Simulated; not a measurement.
Records of electronic-structure calculations.

### V(110) / 6.0 Å vacuum / V(110): current against voltage

The cell holds 24 atoms: 24 V. Cell: a = 2.621 Å, b = 2.621 Å, c = 67.074 Å, α = 90.0°, β = 90.0°, γ = 109.5°. It derives from V. Regions: left lead, 12 atoms (12 V); right lead, 12 atoms (12 V). Vacuum lies along c.

| Quantity | Value |
| --- | --- |
| method | plane-wave DFT, PBE, PAW files; density and current solved under bias between two reservoirs (Landauer), atoms on ideal sites; PAW set soft_1 (and 1 further level or step) |
| program | unnamed code |
| settings of one run | cutoff 420 eV, 8×8×1 k-mesh, Fermi-Dirac occupations, smearing width 0.1 eV, left face V(110), right face V(110), gap 6 A, plane to plane, PAW set soft 1 |
| cost | 2 runs, 70 min in all on 4 threads of Arm Neoverse V1, shared host (the runs of this entry) |
| notes | This run has no spin polarisation, although V can carry a moment. The program’s warnings: xc potential rough in thin density. The current falls between 0.3 and 1 V, a negative differential conductance; with so few voltages its onset is rough. The program’s estimate of what unresolved edges and levels may hide is 0.34 times the current at worst; it passes a fifth at 1.5 V, so those currents, and ratios taken from them, are uncertain by as much. |
| conductance at 0 V | 1.1e14 S/m² |
| current density at 0.3 V | 2.15e13 A/m² |
| current density at 0.6 V | 2.05e13 A/m² |
| current density at 1 V | 1.55e13 A/m² |
| current density at 1.5 V | 2.24e13 A/m² |
| current density at 2 V | 3.65e13 A/m² |
| voltage drop at 2 V | 1.98 V |

The junction passes 3.6e13 A/m² at 2 V and has a conductance of 1.1e14 S/m² at 0 V. With 0.095 G0 per surface cell the junction lies between tunnelling and contact.

[Hosts, paths, dates, database ids (printed as entryN), source tags and the programs' standing remarks are cut or masked in the printed files.]
